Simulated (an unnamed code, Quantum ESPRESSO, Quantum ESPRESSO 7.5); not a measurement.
## Charging H-GaAs-Cl chair, 1 layer

Aim: potential against charge for H-GaAs-Cl chair, 1 layer facing a metal electrode, and the capacitance that follows.

Calculated with Quantum ESPRESSO 7.5; plane-wave DFT, PBE, GBRV ultrasoft pseudopotentials (geometry by the unnamed code with PAW datasets; geometry under PBE).

**1. Set-up**

The cell holds 4 atoms: 1 Cl, 1 As, 1 Ga and 1 H. Its edges and angles: a = 3.977 Å, b = 3.977 Å, c = 20.543 Å, α = 90.0°, β = 90.0°, γ = 120.0°. Vacuum lies along c.

Coordinates:

```cif
data_structure
_symmetry_space_group_name_H-M 'P 1'
_symmetry_Int_Tables_number 1
_cell_length_a 3.9765
_cell_length_b 3.9765
_cell_length_c 20.5433
_cell_angle_alpha 90.000
_cell_angle_beta 90.000
_cell_angle_gamma 120.000
_cell_volume 281.32
loop_
_atom_site_label
_atom_site_type_symbol
_atom_site_fract_x
_atom_site_fract_y
_atom_site_fract_z
_atom_site_occupancy
Cl1 Cl 0.66667 0.33333 0.38942 1
As2 As 0.66667 0.33333 0.49700 1
Ga3 Ga 0.33333 0.66667 0.53610 1
H4 H 0.33333 0.66667 0.61058 1
```

This sheet is a model structure: its symmetry is held, and its stability is not tested here.

**2. Relaxation with the unnamed code**

The geometry comes first, from a plane-wave PAW code, so that the later runs on this slab share one structure.

The input, input.yaml:

```yaml
crystal:
  lattice:
    - [3.9765, 0.0, 0.0]
    - [-1.98825, 3.4437500181, 0.0]
    - [0.0, 0.0, 20.5433333333]
  atoms:
    - { symbol: Cl, position: [0.6666666667, 0.3333333333, 0.3894207367] }
    - { symbol: As, position: [0.6666666667, 0.3333333333, 0.4969982152] }
    - { symbol: Ga, position: [0.3333333333, 0.6666666667, 0.5361025475] }
    - { symbol: H, position: [0.3333333333, 0.6666666667, 0.6105792633] }
kpoints:
  mp_grid: { grid: [12, 12, 1] }
hamiltonian:
  xc: pbe
scf:
  occupations: { method: fermi_dirac, width: 0.05 }
  convergence: { dr2_threshold: 1.0e-08 }
efield:
  axis: 3
  dipole_correction: true
  ramp_position: 0.97
  ramp_width: 0.04
relax:
  f_tol: 0.01
  cell: { fix: [c, alpha, beta] }
output:
  write_potential: true
  write_density: true
  volumetric_format: npy
```

Command:

```console
dft run input.yaml --threads 4 --pin off --max-ram 8192MiB --backend cpu --events-out ev --progress --plain --runs-dir out
```

Numbers of over 12 decimals in the logs are rounded to 6 here.

The program printed:

```text
Warning: relax.cell: scf.convergence.dr2_threshold = 1e-8 eV is looser than the 4e-10 eV advised for a relaxation that steers and ends on the stress (1e-10 eV for each atom of the cell: 4). What an SCF threshold leaves in a stress goes as its square root, and in the free energy as the threshold itself, and one threshold admits the most on a small cell: [figures from the program's tests cut] Set scf.convergence.dr2_threshold to 4e-10 eV or tighter. The threshold is an SCF's pass mark: one that does not reach it within its budget of iterations ends unconverged, or closes short of it on a stop that the run arms, and scf.convergence.dr2_threshold's page says what that costs each kind of run
Engine: dft, aarch64-unknown-linux-gnu
Pseudopotentials: kind: paw
Pseudopotential: Cl, paw, valence charge 7, recommended cutoff 420 eV (normal), Cl.paw
Pseudopotential: As, paw, valence charge 15, recommended cutoff 420 eV (normal), As.paw
Pseudopotential: Ga, paw, valence charge 13, recommended cutoff 420 eV (normal), Ga.paw
Pseudopotential: H, paw, valence charge 1, recommended cutoff 420 eV (normal), H.paw
Functional definition: PBE
  parameter kappa = 0.804
  parameter beta = 0.066725
  exchange = pbe_x(kappa = kappa, mu = beta*pi^2/3)
  correlation = pbe_c(beta = beta)
Crystal: 4 atoms, lattice volume = 281.322 Å³
Basis set: ecut = 420 eV, 5529 PW (Γ), exchange–correlation on 54×54×288 points (8 copies of the dense FFT grid, shifted against one another)
Bands: 22, of which v1, the nominal top of the filled ones, is band 18 counted from 1 (17 counted from 0)
Symmetry: 6 space group operations
Space group: P3m1 (ITA 156), of the structure as read, at distance tolerance 6.6e-5 Å
k-points: 19 of 144 (time reversal used)
Non-local potential: Cl, projectors of the file, l = 0: 2, l = 1: 2, l = 2: 2
Non-local potential: As, projectors of the file, l = 0: 2, l = 1: 2, l = 2: 3, l = 3: 1
Non-local potential: Ga, projectors of the file, l = 0: 2, l = 1: 2, l = 2: 3, l = 3: 1
Non-local potential: H, projectors of the file, l = 0: 2, l = 1: 1
PAW form: soft (Blöchl's): semilocal exchange-correlation on the pseudo side does not see the compensation charge
PAW one-centre angular grid: Cl, 110 points (default); XC on 64 Gauss nodes
PAW one-centre angular grid: As, 590 points (default); XC on 64 Gauss nodes
PAW one-centre angular grid: Ga, 590 points (default); XC on 64 Gauss nodes
PAW one-centre angular grid: H, 110 points (default); XC on 64 Gauss nodes
Initial density: superposition of atomic densities (neutral atoms: chi_scale 0, normalization atom), corrected by the library's trained network
Initial wavefunctions: pseudopotential atomic-orbital guess
Functional: x = pbe(κ = 0.804, μ = 0.219515), c = pbe(β = 0.066725)
SCF iter   1: F=—  HF=-9735.265202 eV  |F-HF|=—  |Δ(HF+E_count)|=         —  Δρ=1.55e-3  dr2=6.29e-3  ethr=1.77e-3  p=0.051 e·Å  D=3.28e-2 V/Å  ΔV_dip=-0.67 eV  dr2_dipole=6.57e-5  V_vac-E_F(+/−)=4.42/5.10 eV  ⟨swp⟩=6.8  Hψ=2288  notcnv=0
efield: sawtooth ramp at fractional position 0.9700 (set: `efield.ramp_position`, or a place that a band, a saddle search or an elastic batch's reference lends), width 0.0400; the density the first Hamiltonian is built on has a dipole p = 0.051 e·Å; the dipole correction subtracts the counter field D = 3.28e-2 V/Å, which shifts the + side's vacuum level by -0.67 eV against the − side's; the planar-averaged density in the ramp window peaks in size at 2.3e-5 e/Å³
preconditioner: auto → Resta (q_TF=auto, 1.937 Å⁻¹)  ε∞=1.7  [insulator: Δε(μ)=1.618 eV  Ē_g=13.177 eV  σ=0.050 eV  W_gap=1.00  n_scr=42 (ndim 8)  ℏωp=11.3 eV  f_vac=0.677  D(μ)=0.00/eV (n_scr^D=0)  ε∞_Penn≈1.7  vacuum switching on, ρ_ref=1.3e-2 e/Å³]
SCF iter   2: F=—  HF=-9735.265216 eV  |F-HF|=—  |Δ(HF+E_count)|=   1.44e-5  Δρ=6.13e-4  dr2=8.33e-4  ethr=1.75e-5  p=0.058 e·Å  D=3.71e-2 V/Å  ΔV_dip=-0.76 eV  dr2_dipole=2.21e-7  V_vac-E_F(+/−)=4.43/5.19 eV  ⟨swp⟩=2.0  Hψ=748  notcnv=0
SCF iter   3: F=—  HF=-9735.265921 eV  |F-HF|=—  |Δ(HF+E_count)|=   7.05e-4  Δρ=1.99e-4  dr2=1.68e-4  ethr=2.31e-6  p=0.058 e·Å  D=3.76e-2 V/Å  ΔV_dip=-0.77 eV  dr2_dipole=1.86e-5  V_vac-E_F(+/−)=4.44/5.21 eV  ⟨swp⟩=2.3  Hψ=624  notcnv=0
SCF iter   4: F=—  HF=-9735.266129 eV  |F-HF|=—  |Δ(HF+E_count)|=   2.08e-4  Δρ=1.08e-4  dr2=9.19e-5  ethr=4.66e-7  p=0.061 e·Å  D=3.94e-2 V/Å  ΔV_dip=-0.81 eV  dr2_dipole=2.09e-5  V_vac-E_F(+/−)=4.44/5.25 eV  ⟨swp⟩=2.4  Hψ=582  notcnv=0
SCF iter   5: F=—  HF=-9735.266139 eV  |F-HF|=—  |Δ(HF+E_count)|=   1.03e-5  Δρ=3.49e-5  dr2=9.35e-6  ethr=2.55e-7  p=0.060 e·Å  D=3.84e-2 V/Å  ΔV_dip=-0.79 eV  dr2_dipole=1.49e-6  V_vac-E_F(+/−)=4.45/5.24 eV  ⟨swp⟩=2.0  Hψ=505  notcnv=0
SCF iter   6: F=—  HF=-9735.266185 eV  |F-HF|=—  |Δ(HF+E_count)|=   4.58e-5  Δρ=1.17e-5  dr2=6.30e-7  ethr=2.60e-8  p=0.060 e·Å  D=3.86e-2 V/Å  ΔV_dip=-0.79 eV  dr2_dipole=3.64e-8  V_vac-E_F(+/−)=4.45/5.25 eV  ⟨swp⟩=2.0  Hψ=524  notcnv=0
SCF iter   7: F=—  HF=-9735.266186 eV  |F-HF|=—  |Δ(HF+E_count)|=   7.03e-7  Δρ=3.10e-6  dr2=5.62e-8  ethr=1.75e-9  p=0.060 e·Å  D=3.86e-2 V/Å  ΔV_dip=-0.79 eV  dr2_dipole=1.77e-9  V_vac-E_F(+/−)=4.46/5.25 eV  ⟨swp⟩=2.1  Hψ=761  notcnv=0
SCF iter   8: F=-9735.266186 eV  HF=-9735.266186 eV  |F-HF|=1.49e-8  |Δ(HF+E_count)|=   9.14e-8  Δρ=9.24e-7  dr2=2.92e-9  ethr=2.78e-11  p=0.060 e·Å  D=3.86e-2 V/Å  ΔV_dip=-0.79 eV  dr2_dipole=2.31e-11  V_vac-E_F(+/−)=4.46/5.25 eV  ⟨swp⟩=8.9  Hψ=2730  notcnv=0
SCF 1 converged in 8 iterations: F = -9735.266186 eV  dr2 = 2.92e-9
  greatest PAW one-centre occupation: 0.999 electrons in one spin orbital (limit 2), on the As atom at site 1 (counted from 0), in its partial waves of l = 2
relax step   1: F+E_penalty+E_count = -9735.26618589 eV  Δ(F+E_penalty+E_count) = +0.000e0 eV  max|allowed force component| = 5.416e-1 eV/Å  Δτ_max = 0.0000 Å  P = +0.657 GPa  Ω = 281.322 Å³  fix = [c, alpha, beta]  reactions: c +0.049 GPa  (8 SCF iters, accepted)
Crystal: 4 atoms, lattice volume = 292.720 Å³
Basis set: ecut = 420 eV, 5685 PW (Γ), exchange–correlation on 54×54×288 points (8 copies of the dense FFT grid, shifted against one another)
Initial density: handed on by an earlier stage of this run
Initial wavefunctions: those handed on with the density
iter 1 solved again at ethr=1.96e-5 eV; its pass at ethr=3.10e-3 eV (dr2=7.05e-3 eV) is discarded
[...]
SCF 3 converged in 8 iterations: F = -9735.326075 eV  dr2 = 2.91e-9
relax step   3: F+E_penalty+E_count = -9735.32607475 eV  Δ(F+E_penalty+E_count) = -5.466e-3 eV  max|allowed force component| = 2.105e-1 eV/Å  Δτ_max = 0.0392 Å  P = -0.112 GPa  Ω = 299.627 Å³  energy of the carried Pulay correction = -1.408e-3 eV  fix = [c, alpha, beta]  reactions: c -0.203 GPa  (8 SCF iters, accepted)
[...]
relax step   4: F+E_penalty+E_count = -9735.33084953 eV  Δ(F+E_penalty+E_count) = -4.775e-3 eV  max|allowed force component| = 7.327e-2 eV/Å  Δτ_max = 0.0270 Å  P = -0.018 GPa  Ω = 300.924 Å³  energy of the carried Pulay correction = -1.504e-3 eV  fix = [c, alpha, beta]  reactions: c -0.021 GPa  (7 SCF iters, accepted)
[...]
relax step   5: F+E_penalty+E_count = -9735.33123692 eV  Δ(F+E_penalty+E_count) = -3.874e-4 eV  max|allowed force component| = 3.835e-3 eV/Å  Δτ_max = 0.0054 Å  P = -0.004 GPa  Ω = 300.148 Å³  energy of the carried Pulay correction = -1.447e-3 eV  fix = [c, alpha, beta]  reactions: c -0.007 GPa  (6 SCF iters, accepted)
Basis set: ecut = 420 eV, 5805 PW (Γ), exchange–correlation on 60×60×288 points (8 copies of the dense FFT grid, shifted against one another)
Initial wavefunctions: pseudopotential atomic-orbital guess (no wavefunctions were taken with the density)
iter 1 solved again at ethr=2.48e-7 eV; its pass at ethr=3.10e-3 eV (dr2=8.94e-5 eV) is discarded
SCF iter   1: F=—  HF=-9735.323143 eV  |F-HF|=—  |Δ(HF+E_count)|=         —  Δρ=2.82e-4  dr2=7.39e-6  ethr=2.48e-7  p=0.052 e·Å  D=3.14e-2 V/Å  ΔV_dip=-0.64 eV  dr2_dipole=1.03e-7  V_vac-E_F(+/−)=4.89/5.53 eV  ⟨swp⟩=3.0  Hψ=3317  notcnv=0
efield: sawtooth ramp at fractional position 0.9700 (set: `efield.ramp_position`, or a place that a band, a saddle search or an elastic batch's reference lends), width 0.0400; the density the first Hamiltonian is built on has a dipole p = 0.052 e·Å; the dipole correction subtracts the counter field D = 3.14e-2 V/Å, which shifts the + side's vacuum level by -0.64 eV against the − side's; the planar-averaged density in the ramp window peaks in size at 4.2e-6 e/Å³
preconditioner: auto → Resta (q_TF=auto, 1.916 Å⁻¹)  ε∞=1.7  [insulator: Δε(μ)=1.214 eV  Ē_g=13.029 eV  σ=0.050 eV  W_gap=1.00  n_scr=42 (ndim 8)  ℏωp=10.9 eV  f_vac=0.680  D(μ)=0.00/eV (n_scr^D=0)  ε∞_Penn≈1.7  vacuum switching on, ρ_ref=1.2e-2 e/Å³]
SCF iter   2: F=—  HF=-9735.329797 eV  |F-HF|=—  |Δ(HF+E_count)|=   6.65e-3  Δρ=1.42e-4  dr2=1.96e-6  ethr=2.05e-8  p=0.052 e·Å  D=3.12e-2 V/Å  ΔV_dip=-0.64 eV  dr2_dipole=6.78e-9  V_vac-E_F(+/−)=4.89/5.53 eV  ⟨swp⟩=2.8  Hψ=792  notcnv=0
SCF iter   3: F=—  HF=-9735.332708 eV  |F-HF|=—  |Δ(HF+E_count)|=   2.91e-3  Δρ=3.36e-5  dr2=2.39e-7  ethr=5.45e-9  p=0.052 e·Å  D=3.13e-2 V/Å  ΔV_dip=-0.64 eV  dr2_dipole=5.21e-9  V_vac-E_F(+/−)=4.89/5.53 eV  ⟨swp⟩=2.8  Hψ=746  notcnv=0
SCF iter   4: F=—  HF=-9735.332974 eV  |F-HF|=—  |Δ(HF+E_count)|=   2.66e-4  Δρ=5.40e-6  dr2=3.34e-8  ethr=6.63e-10  p=0.052 e·Å  D=3.13e-2 V/Å  ΔV_dip=-0.64 eV  dr2_dipole=2.90e-10  V_vac-E_F(+/−)=4.89/5.53 eV  ⟨swp⟩=2.2  Hψ=673  notcnv=0
SCF iter   5: F=-9735.332981 eV  HF=-9735.332980 eV  |F-HF|=8.29e-7  |Δ(HF+E_count)|=   6.74e-6  Δρ=1.32e-6  dr2=8.50e-9  ethr=2.78e-11  p=0.052 e·Å  D=3.13e-2 V/Å  ΔV_dip=-0.64 eV  dr2_dipole=1.97e-9  V_vac-E_F(+/−)=4.89/5.53 eV  ⟨swp⟩=12.2  Hψ=3142  notcnv=0
SCF 6 converged in 5 iterations: F = -9735.332981 eV  dr2 = 8.50e-9
relax step   6: F+E_penalty+E_count = -9735.33298116 eV  Δ(F+E_penalty+E_count) = -1.744e-3 eV  max|allowed force component| = 3.924e-3 eV/Å  Δτ_max = 0.0000 Å  P = -0.001 GPa  Ω = 300.148 Å³  fix = [c, alpha, beta]  reactions: c -0.007 GPa  stress off target by 2.38e-3 GPa on what of the cell is left free  SCF on the basis re-selected at this cell (its energy is not comparable with the rows above)  (5 SCF iters)
basis re-selected at this cell: Δ(F+E_penalty+E_count) = -1.744e-3 eV, ΔP = +0.004 GPa vs the last step (what re-selecting the basis moved, of the pressure what is left beyond the Pulay correction that the steps carried, after the strain that the cell walked since its last selection, with what the two solves' SCF thresholds leave and, on support functions, any second-order correction that the steps lacked; it is no measure of the basis error at this ecutwfc). The dense FFT grid was sized anew with the basis: this SCF ran on 30×30×144 points, the steps before it on 27×27×144, so part of this shift can come from that change (see relax.cell in the input reference). [rest of the remark cut]
WARN: The output density's exchange-correlation potential varies sharply where the density is thin. Do not read a vacuum level from v_tot or v_xc, or from such a field of the output density. On a cell that repeats whose density bears no net charge and no dipole along the vacuum's axis use v_es (v_loc + v_h of the components); under efield.dipole_correction with no amplitude use v_es + v_field, which holds any externa [...]
SCF converged after 5 iterations
Free energy (F): -9735.332981 eV
Harris-Foulkes:  -9735.332980 eV  (|F-HF|=8.29e-7)
Internal energy: -9735.332981 eV  (E = F + TS)
E sigma→0 (E₀):  -9735.332981 eV
Entropy (-TS):   -0.000000 eV (-0.000 meV/atom)
Fermi energy:    -2.378503 eV
Dipole field:    D = 0.031390 V/Å  (p = 0.052068 e·Å, saw-weighted, corrected)
Work function:   Φ+ = 4.8895 eV   Φ− = 5.5344 eV
Levels:          The Fermi level and band energies are counted from a zero that moves with the ramp; work functions are not
--- Per-component energies (eV) ---
  E_band       = -692.742997
  E_kinetic    = 390.679430
  E_local      = -22047.830581  (includes V_loc(G=0)·N_el)
  E_nonlocal   = -215.801157
  E_hartree    = 10812.503023
  E_xc         = -262.528764
  E_vxc        = -268.245998  (∫ρ·V_xc dr)
  E_paw        = -4483.681848  (= ΣΔE_a)
  E_vpaw       = -176.481349  (= ΣTr[D̂ρ^β])
  E_aug_tail   = -0.001164  (compensation charges beyond the density's cutoff)
  E_efield     = 0.000817  (sawtooth field / dipole correction)
  E_vefield    = -0.067965  (∫n·V_field dr)
  E_ewald      = 6071.327263
  E_smearing   = -0.000000  (= −TS)
  E_closure    = 0.000000  (closes the sum)
  Σ components = -9735.332981   (vs F -9735.332981, Δ=0.00e0)
--- Forces (eV/Å), atoms counted from 1 ---
  atom   1  Cl    -0.00000000    -0.00000000     0.00392224
  atom   2  As    -0.00000000     0.00000000    -0.00372639
  atom   3  Ga     0.00000000    -0.00000000     0.00277702
  atom   4  H     -0.00000000    -0.00000000    -0.00298084
  max |Σ_I F_I| component: 7.97e-6 eV/Å
--- Stress (GPa, compression-positive) ---
        0.002382       0.000000       0.000000
        0.000000       0.002382      -0.000000
        0.000000      -0.000000      -0.007147
  P = ⅓ Tr σ = -0.0008 GPa (-0.008 kbar)
--- Band table (eV; the first three rows and the last of 19) ---
  k-point 0: bands = [... 14 lower, -5.3488, -5.3488, -3.0125, -3.0125, -1.7977, -0.2560, 1.6263, 1.6263]
  k-point 1: bands = [... 14 lower, -5.4935, -5.3783, -3.5239, -3.1090, -1.1976, -0.2421, 1.4636, 1.8458]
  k-point 2: bands = [... 14 lower, -5.7533, -5.4593, -4.1219, -3.3372, -0.5701, -0.1806, 1.5030, 2.4132]
  k-point 18: bands = [... 14 lower, -6.7679, -6.0236, -4.8963, -4.4916, -0.4297, 2.0234, 2.2994, 3.5996]
--- Relaxed structure (5 steps of the walk, 5 accepted, 1 SCFs on fresh bases) ---
  F+E_penalty+E_count = -9735.33298116 eV   max|allowed force component| = 3.924e-3 eV/Å   (the final SCF, on the basis selected at the relaxed cell)
  cell:  # Å, volume = 300.1477 Å³
    - [4.107398, 0.0, 0]
    - [-2.053699, 3.557111, 0]
    - [0, 0, 20.5433333333]
  atoms:
    - { symbol: Cl, position: [0.666667, 0.333333, 0.390422] }
    - { symbol: As, position: [0.666667, 0.333333, 0.496903] }
    - { symbol: Ga, position: [0.333333, 0.666667, 0.534638] }
    - { symbol: H, position: [0.333333, 0.666667, 0.611138] }
```

Wall time 14 s (4 threads of Arm Neoverse V2, shared host); peak memory 0.63 GiB; 55 s of CPU time.

Step by step:

```
step  energy less that of the first step (eV)  largest force component (eV/Å)  pressure (GPa)  volume (Å³)
   1                                   0.0000                          0.5416            0.66       281.32
   2                                  -0.0544                          0.1899            0.34       292.72
   3                                  -0.0599                          0.2105           -0.11       299.63
   4                                  -0.0647                          0.0733           -0.02       300.92
   5                                  -0.0651                          0.0038            0.00       300.15
  6*                                  -0.0668                          0.0039            0.00       300.15
```

Relaxation steps marked * repeat the geometry before them on a plane-wave basis chosen anew for their cell, so energy and pressure can jump there.

Forces are held to the 6 operations that the run works with; a distortion that breaks them can't arise in this run.

```
cell as run  before  after  change
      a (Å)   3.977  4.107  +3.3 %
      b (Å)   3.977  4.107  +3.3 %
```

The atoms that moved most (Å, along periodic axes as changes of fractional coordinates times the final cell, across vacuum about the mean position):

```
atom     dx     dy      dz  length
 Ga3  0.000  0.000  -0.030   0.030
 Cl1  0.000  0.000   0.021   0.021
  H4  0.000  0.000   0.011   0.011
```

This step gave:

| Item | Value |
| --- | --- |
| free energy | -9735.3330 eV |
| Fermi energy | -2.379 eV |
| gap by band count | 1.215 eV |
| symmetry operations | 6 |
| dipole along the normal | 0.05207 e·Å |
| vacuum level at the upper face over a Fermi level inside the gap | 4.889 eV |
| vacuum level at the lower face over a Fermi level inside the gap | 5.534 eV |

[end of part 1 of 5]

[Logs are printed without paths, hosts, clocks, repeated set-up lines and the standing remarks that a program may print on its own settings, such as how far it seeks lower states.]

[Hosts, paths, dates, database ids (printed as entryN), source tags and the programs' standing remarks are cut or masked in the printed files.]

[Maps of the electrostatic potential energy from the unnamed code leave out the sawtooth potential of an applied field or a dipole correction, so their vacuum need not be flat; planar profiles and work functions include it.]
